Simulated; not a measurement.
# Simulated STM of 1 layer of MgS on Cu(100), part 2 of 2

What would an STM show on 1 layer of MgS on Cu(100) at several biases?

Plane-wave DFT, PBE-D3(BJ), built-in PAW (the session's first sound run).

So far, work function, upper face (eV): step 2 (relaxation) 3.79.

### Step 3. Images and spectra (continued)

Band density in the ca plane at fractional y = 0.000, with atoms of Cu and Mg within 0.2 Å of it.

Ten steps, logarithmic in the rise over the least value, from '0' (0.00 Å⁻³) to '9' (0.42 Å⁻³), each cell a mean:
```
11222213786432212685443201000000000000000000
12222222343332222344433200000000000000000000
12333321222223332233332100000000000000000000
23356521122346752233221000000000000000000000
23479731122349962222211000000000000000000000
23468631122348962222221000000000000000000000
12334321222234542233322100000000000000000000
12222222233322222333332100000000000000000000
11222222565332212464443210000000000000000000
11222213897432212796443201100000000000000000
```
Columns run along c (16.0 Å, from fractional 0.28 to 0.92 of the cell), rows up along a (3.7 Å). Atoms in or near the plane, at fractional coordinates: Cu at (0.34, 0.50), Cu at (0.41, 0.00), Cu at (0.48, 0.50), Cu at (0.54, 0.00), Mg at (0.64, 0.00).

Band density in the ca plane at fractional y = 0.000, with atoms of Cu and Mg within 0.2 Å of it.

Values in Å⁻³, 6 rows by 16 columns, each cell a mean:
```
0.0 0.1 0.6 0.0 0.0 0.4 0.0 0.0 0.0 0.0 0.0 0.0 0.0 0.0 0.0 0.0
0.1 0.0 0.0 0.0 0.0 0.0 0.0 0.0 0.0 0.0 0.0 0.0 0.0 0.0 0.0 0.0
1.6 0.0 0.0 0.5 0.5 0.0 0.0 0.0 0.0 0.0 0.0 0.0 0.0 0.0 0.0 0.0
0.9 0.0 0.0 0.3 0.3 0.0 0.0 0.0 0.0 0.0 0.0 0.0 0.0 0.0 0.0 0.0
0.0 0.0 0.1 0.0 0.0 0.1 0.0 0.0 0.0 0.0 0.0 0.0 0.0 0.0 0.0 0.0
0.0 0.2 1.1 0.0 0.0 0.8 0.1 0.0 0.0 0.0 0.0 0.0 0.0 0.0 0.0 0.0
```
Columns run along c (16.0 Å, from fractional 0.33 to 0.97 of the cell), rows up along a (3.7 Å). Atoms in or near the plane, at fractional coordinates: Cu at (0.34, 0.50), Cu at (0.41, 0.00), Cu at (0.48, 0.50), Cu at (0.54, 0.00), Mg at (0.64, 0.00).

By hand: a state at energy E under a flat barrier decays with κ = 0.512 √(barrier in eV) Å⁻¹. For the window at +0.2 V the mean barrier is 3.78 − (+0.10) = 3.68 eV, so κ = 0.98 Å⁻¹ for states at the zone centre; the fit gives 1.05 Å⁻¹. It is larger, as for states with momentum along the surface, which decay faster.

Over the biases and setpoints the corrugation runs from 0.0064 to 0.69 Å.

### Step 4. Another functional: hamiltonian.xc = "rpbe"

This step: plane-wave DFT, RPBE, built-in PAW; Tersoff-Hamann images, but for the change named below.

The geometry is kept and the functional is RPBE; other changes against the main runs: but for the change named below files and no dispersion term, which doesn't act on the electrons.

input.yaml reads:

```yaml
crystal:
  lattice:
    - [3.67695526, 0.0, 0.0]
    - [0.0, 3.67695526, 0.0]
    - [0.0, 0.0, 25.015]
  atoms:
    - { symbol: Cu, position: [0.0, 0.5, 0.3397961223] }
    - { symbol: Cu, position: [0.5, 0.0, 0.3397961223] }
    - { symbol: Cu, position: [0.0, 0.0, 0.4119528283] }
    - { symbol: Cu, position: [0.5, 0.5, 0.4119528283] }
    - { symbol: Cu, position: [0.0, 0.5, 0.4810551329] }
    - { symbol: Cu, position: [0.5, 0.0, 0.4810551329] }
    - { symbol: Cu, position: [0.0, 0.0, 0.5432473562] }
    - { symbol: Cu, position: [0.5, 0.5, 0.5585590216] }
    - { symbol: S, position: [0.5, 0.5, 0.653872477] }
    - { symbol: Mg, position: [0.0, 0.0, 0.6448550267] }
kpoints:
  mp_grid: { grid: [16, 16, 1] }
hamiltonian:
  xc: rpbe
scf:
  occupations: { method: fermi_dirac, width: 0.05 }
  convergence: { dr2_threshold: 1.0e-09 }
  n_extra_bands: 22
efield:
  axis: 3
  dipole_correction: true
  ramp_position: 0.97
  ramp_width: 0.06
output:
  band_densities: [{ e_range: [-0.7, 0] }, { e_range: [0, 0.7] }]
  write_potential: true
  write_density: true
  volumetric_format: npy
```

Run with:

```sh
> dft run input.yaml --threads 4 --pin off --max-ram 6144MiB --backend cpu --events-out ev --progress --plain --runs-dir out
```

Run time: 67 s. Hardware: 4 threads of Arm Neoverse V2, shared host; peak memory 2.1 GiB; 4.4 min of CPU time.

This step gave:

| Item | Value |
| --- | --- |
| energy at zero smearing | -55875.3333 eV |
| work function, upper face | 3.639 eV |
| work function, lower face | 4.343 eV |
| dipole along the normal | 0.05254 e·Å |
| decay constant at -0.7 V | 1.177 Å⁻¹ |
| decay constant at +0.7 V | 0.8883 Å⁻¹ |
| step between the vacuum levels | -0.7031 eV |

Tip height over the top atom over a1 and a2. Constant current at the density 5.586e-05 e/Å^3, sample bias -0.7 V.

Values in Å, 12 rows by 16 columns, each cell a mean:
```
2.57 2.60 2.66 2.73 2.80 2.86 2.89 2.92 2.93 2.91 2.88 2.84 2.77 2.71 2.63 2.59
2.65 2.68 2.74 2.81 2.88 2.94 2.98 3.01 3.01 3.00 2.97 2.92 2.86 2.79 2.71 2.66
2.74 2.77 2.84 2.91 2.98 3.04 3.08 3.10 3.11 3.10 3.07 3.02 2.96 2.89 2.81 2.76
2.82 2.85 2.92 2.99 3.06 3.12 3.16 3.18 3.19 3.18 3.15 3.10 3.04 2.97 2.89 2.84
2.88 2.91 2.98 3.05 3.12 3.17 3.21 3.24 3.24 3.23 3.20 3.16 3.09 3.02 2.95 2.89
2.90 2.93 3.00 3.07 3.14 3.20 3.24 3.26 3.26 3.25 3.22 3.18 3.12 3.05 2.97 2.92
2.89 2.92 2.99 3.07 3.13 3.19 3.23 3.25 3.26 3.24 3.22 3.17 3.11 3.04 2.96 2.91
2.85 2.88 2.95 3.03 3.10 3.15 3.19 3.21 3.22 3.21 3.18 3.13 3.07 3.00 2.92 2.87
2.79 2.82 2.88 2.96 3.03 3.08 3.12 3.15 3.15 3.14 3.11 3.07 3.00 2.93 2.86 2.80
2.70 2.73 2.79 2.87 2.93 2.99 3.03 3.06 3.06 3.05 3.02 2.97 2.91 2.84 2.76 2.71
2.61 2.64 2.70 2.77 2.84 2.90 2.94 2.96 2.97 2.95 2.92 2.88 2.81 2.75 2.67 2.62
2.55 2.58 2.64 2.71 2.78 2.83 2.87 2.90 2.90 2.89 2.86 2.82 2.75 2.69 2.62 2.57
```
Columns: a1 from 0 to 0.96; rows upwards: a2 from 0 to 0.96.

Tip height over the top atom over a1 and a2. Constant current at the density 1.240e-04 e/Å^3, sample bias +0.7 V.

Values in Å, 12 rows by 16 columns, each cell a mean:
```
3.024 3.023 3.017 3.009 2.997 2.984 2.974 2.966 2.964 2.969 2.977 2.989 3.002 3.012 3.020 3.023
3.017 3.016 3.012 3.007 3.000 2.991 2.984 2.980 2.978 2.981 2.986 2.994 3.002 3.009 3.014 3.016
3.003 3.003 3.003 3.003 3.002 3.000 2.999 2.997 2.997 2.998 2.999 3.001 3.002 3.003 3.004 3.003
2.986 2.987 2.992 2.998 3.003 3.008 3.011 3.013 3.013 3.013 3.010 3.006 3.001 2.996 2.990 2.987
2.970 2.973 2.982 2.993 3.004 3.013 3.020 3.024 3.024 3.022 3.018 3.010 3.000 2.989 2.978 2.972
2.961 2.966 2.977 2.990 3.004 3.016 3.023 3.028 3.029 3.027 3.021 3.012 2.999 2.985 2.972 2.964
2.964 2.969 2.979 2.991 3.004 3.015 3.022 3.027 3.028 3.025 3.020 3.011 2.999 2.987 2.974 2.967
2.977 2.980 2.986 2.995 3.003 3.011 3.016 3.019 3.020 3.018 3.015 3.008 3.001 2.992 2.983 2.978
2.994 2.995 2.998 3.000 3.003 3.004 3.005 3.006 3.006 3.006 3.005 3.004 3.002 2.999 2.997 2.995
3.011 3.010 3.008 3.005 3.001 2.996 2.992 2.989 2.988 2.990 2.993 2.998 3.002 3.006 3.009 3.010
3.022 3.020 3.015 3.008 2.999 2.987 2.979 2.972 2.971 2.974 2.981 2.991 3.002 3.011 3.017 3.021
3.026 3.024 3.018 3.009 2.997 2.983 2.971 2.963 2.961 2.966 2.975 2.988 3.001 3.013 3.021 3.025
```
Columns: a1 from 0 to 0.96; rows upwards: a2 from 0 to 0.96.

The work function comes to 3.64 eV, -0.14 eV from the first level.

### Step 5. Another functional: hamiltonian.xc = "r2scan"

This step: plane-wave DFT, r2SCAN, built-in PAW; Tersoff-Hamann images, but for the change named below.

The geometry is kept and the functional is r2SCAN; other changes against the main runs: but for the change named below files, cutoff 420 → 500 and no dispersion term, which doesn't act on the electrons.

Changes to input.yaml since step 4:

```diff
@@ -19,3 +19,3 @@
 hamiltonian:
-  xc: rpbe
+  xc: r2scan
 scf:
```

Run time: 3.1 min. Hardware: 4 threads; peak memory 3 GiB.

Numbers from this step:

```
energy at zero smearing        : -55882.0420 eV
work function, upper face      : 3.809 eV
work function, lower face      : 4.519 eV
dipole along the normal        : 0.05302 e·Å
decay constant at -0.7 V       : 1.234 Å⁻¹
decay constant at +0.7 V       : 0.9441 Å⁻¹
step between the vacuum levels : -0.7096 eV
```

Tip height over the top atom over a1 and a2. Constant current at the density 4.298e-05 e/Å^3, sample bias -0.7 V.

Values in Å, 12 rows by 16 columns, each cell a mean:
```
2.61 2.64 2.69 2.75 2.81 2.86 2.90 2.92 2.93 2.92 2.89 2.85 2.79 2.72 2.67 2.62
2.68 2.70 2.76 2.83 2.89 2.94 2.98 3.00 3.01 3.00 2.97 2.92 2.87 2.80 2.74 2.69
2.76 2.79 2.84 2.92 2.98 3.03 3.07 3.09 3.10 3.09 3.06 3.01 2.96 2.89 2.82 2.77
2.83 2.86 2.92 2.99 3.06 3.11 3.15 3.17 3.18 3.17 3.14 3.09 3.04 2.96 2.90 2.85
2.88 2.92 2.97 3.05 3.11 3.17 3.21 3.23 3.23 3.22 3.19 3.15 3.09 3.02 2.95 2.90
2.91 2.94 3.00 3.07 3.14 3.19 3.23 3.25 3.25 3.24 3.21 3.17 3.11 3.04 2.97 2.92
2.90 2.93 2.99 3.06 3.13 3.18 3.22 3.24 3.25 3.24 3.21 3.16 3.11 3.03 2.97 2.91
2.86 2.90 2.96 3.03 3.09 3.15 3.19 3.21 3.21 3.20 3.17 3.13 3.07 3.00 2.93 2.88
2.80 2.83 2.89 2.96 3.03 3.08 3.12 3.14 3.15 3.13 3.10 3.06 3.00 2.93 2.87 2.81
2.72 2.75 2.81 2.88 2.94 2.99 3.03 3.05 3.06 3.05 3.02 2.97 2.92 2.85 2.78 2.73
2.64 2.67 2.72 2.79 2.85 2.90 2.94 2.96 2.97 2.96 2.93 2.88 2.83 2.76 2.70 2.65
2.60 2.62 2.67 2.74 2.80 2.85 2.89 2.91 2.91 2.90 2.87 2.83 2.77 2.71 2.65 2.61
```
Columns: a1 from 0 to 0.963; rows upwards: a2 from 0 to 0.963.

Tip height over the top atom over a1 and a2. Constant current at the density 8.037e-05 e/Å^3, sample bias +0.7 V.

Values in Å, 12 rows by 16 columns, each cell a mean:
```
3.023 3.020 3.015 3.006 2.997 2.987 2.979 2.974 2.973 2.976 2.983 2.991 3.000 3.010 3.017 3.022
3.015 3.013 3.009 3.004 2.998 2.992 2.986 2.984 2.983 2.984 2.988 2.994 3.000 3.006 3.011 3.014
3.003 3.002 3.001 3.000 2.999 2.998 2.997 2.997 2.997 2.997 2.998 2.998 3.000 3.001 3.002 3.002
2.989 2.990 2.993 2.996 3.001 3.005 3.009 3.011 3.011 3.010 3.007 3.004 2.999 2.995 2.991 2.989
2.977 2.980 2.985 2.994 3.003 3.011 3.018 3.023 3.023 3.021 3.016 3.008 2.999 2.990 2.983 2.978
2.971 2.975 2.982 2.992 3.004 3.014 3.023 3.028 3.029 3.026 3.019 3.010 2.999 2.987 2.979 2.973
2.973 2.976 2.983 2.993 3.003 3.013 3.021 3.026 3.027 3.025 3.018 3.009 2.999 2.988 2.980 2.974
2.981 2.984 2.988 2.995 3.002 3.009 3.015 3.018 3.019 3.017 3.013 3.006 2.999 2.992 2.986 2.982
2.995 2.996 2.997 2.998 3.000 3.002 3.004 3.005 3.005 3.004 3.003 3.001 2.999 2.997 2.996 2.995
3.009 3.007 3.005 3.002 2.998 2.995 2.992 2.991 2.990 2.991 2.993 2.996 3.000 3.003 3.006 3.008
3.019 3.017 3.012 3.005 2.997 2.989 2.983 2.979 2.978 2.980 2.985 2.992 3.000 3.008 3.014 3.018
3.024 3.021 3.016 3.007 2.996 2.987 2.978 2.973 2.971 2.974 2.981 2.990 3.001 3.011 3.018 3.023
```
Columns: a1 from 0 to 0.963; rows upwards: a2 from 0 to 0.963.

The work function comes to 3.81 eV, +0.03 eV from the first level.

### Step 6. The same run with other settings

This step: plane-wave DFT, PBE-D3(BJ), built-in PAW; Tersoff-Hamann images.

A run with a changed input: it repeats the earlier run that gave the images with kpoints.mp_grid.grid from [16, 16, 1] to [4, 4, 1]; its output block differs too.

Changes to input.yaml since step 5:

```diff
@@ -17,5 +17,6 @@
 kpoints:
-  mp_grid: { grid: [16, 16, 1] }
+  mp_grid: { grid: [4, 4, 1] }
 hamiltonian:
-  xc: r2scan
+  xc: pbe
+  dispersion: d3bj
 scf:
```

Run time: 7.4 s. Hardware: 4 threads; peak memory 1 GiB.

```csv
quantity,this run,earlier run,difference
"work function, upper face (eV)",3.777,3.780,-0.0023
"work function, lower face (eV)",4.511,4.520,-0.0096
dipole along the normal (e·Å),0.05477,0.05532,-5.4e-4
decay constant at -0.7 V (Å⁻¹),1.157,1.199,-0.042
"corrugation at -0.7 V, setpoint from 3 Å (Å)",0.3545,0.6873,-0.33
decay constant at +0.7 V (Å⁻¹),0.9270,0.9177,0.0093
"corrugation at +0.7 V, setpoint from 3 Å (Å)",0.1917,0.07758,0.11
```

What moves beyond 0.01 in its unit (for the dipole 0.5 % and 5e-5 e·Å, for corrugations under 0.1 Å a tenth of their size): corrugation at -0.7 V, setpoint from 3 Å (-0.333 Å), corrugation at +0.7 V, setpoint from 3 Å (+0.114 Å), decay constant at -0.7 V (-0.042 Å⁻¹) and dipole along the normal (-0.000542 e·Å).

The change shows in the results, which are not taken further.

### Step 7. The same run with other settings

An input spoilt on purpose, to show how the run answers: it repeats the earlier run that gave the images with efield.amplitude to 5.0, and scf.max_iter set to 60; its output block differs too.

Changes to input.yaml since step 6:

```diff
@@ -17,3 +17,3 @@
 kpoints:
-  mp_grid: { grid: [4, 4, 1] }
+  mp_grid: { grid: [16, 16, 1] }
 hamiltonian:
@@ -25,2 +25,3 @@
   n_extra_bands: 22
+  max_iter: 60
 efield:
@@ -30,2 +31,3 @@
   ramp_width: 0.06
+  amplitude: 5.0
 output:
```

The job ended after 1.7 min (4 threads; peak memory 2.1 GiB).

```csv
quantity,this run,earlier run,difference
dipole along the normal (e·Å),4.048,0.05532,4.0
decay constant at -0.7 V (Å⁻¹),2.440,1.199,1.2
"corrugation at -0.7 V, setpoint from 3 Å (Å)",0.5637,0.6873,-0.12
decay constant at +0.7 V (Å⁻¹),2.389,0.9177,1.5
"corrugation at +0.7 V, setpoint from 3 Å (Å)",0.4770,0.07758,0.40
```

The applied field differs between the two, so the dipoles differ in any case.

Besides the dipole, what moves beyond 0.01 in its unit (for the dipole 0.5 % and 5e-5 e·Å, for corrugations under 0.1 Å a tenth of their size): decay constant at +0.7 V (+1.47 Å⁻¹), decay constant at -0.7 V (+1.24 Å⁻¹), corrugation at +0.7 V, setpoint from 3 Å (+0.399 Å) and corrugation at -0.7 V, setpoint from 3 Å (-0.124 Å).

In so strong a field the program warns of density in the ramp of the sawtooth; these numbers are not the system's.

### Step 8. What came out

```
work function                                                       : 3.78 eV
filled states, sample bias -0.2 V, setpoint the mean density at 3 Å : corrugation 0.54 Å, highest over S
filled states, sample bias -0.2 V, setpoint the mean density at 5 Å : corrugation 0.28 Å, highest over S
filled states, sample bias -0.7 V, setpoint the mean density at 3 Å : corrugation 0.69 Å, highest over S
filled states, sample bias -0.7 V, setpoint the mean density at 5 Å : corrugation 0.29 Å, highest over S
filled states, sample bias -1.5 V, setpoint the mean density at 3 Å : corrugation 0.64 Å, highest over S
filled states, sample bias -1.5 V, setpoint the mean density at 5 Å : corrugation 0.22 Å, highest over S
empty states, sample bias +0.2 V, setpoint the mean density at 3 Å  : corrugation 0.28 Å, highest over S
empty states, sample bias +0.2 V, setpoint the mean density at 5 Å  : corrugation 0.065 Å, highest over S
empty states, sample bias +0.7 V, setpoint the mean density at 3 Å  : corrugation 0.078 Å, highest over Mg
empty states, sample bias +0.7 V, setpoint the mean density at 5 Å  : corrugation 0.0064 Å, too flat to name a site
empty states, sample bias +1.5 V, setpoint the mean density at 3 Å  : corrugation 0.12 Å, highest over Mg
empty states, sample bias +1.5 V, setpoint the mean density at 5 Å  : corrugation 0.012 Å, highest over S
```

In words: The bright spots lie over S in the filled states and over S or, by bias and height, over Mg in the empty states, with corrugations from 0.0064 to 0.69 Å. Between 3 and 5 Å the density falls as exp(−2κz) with κ from 0.87 to 1.21 Å⁻¹, so the current drops by a factor of 5.7 to 11 per ångström. The Tersoff-Hamann model takes an s-wave tip and leaves out forces between tip and sample. The metal is strained in the plane to fit the layer, and one registry was run.

[Logs are printed without paths, hosts, clocks, repeated set-up lines and the standing remarks that a program may print on its own settings, such as how far it seeks lower states.]

[Hosts, paths, dates, database ids (printed as entryN), source tags and the programs' standing remarks are cut or masked in the printed files.]
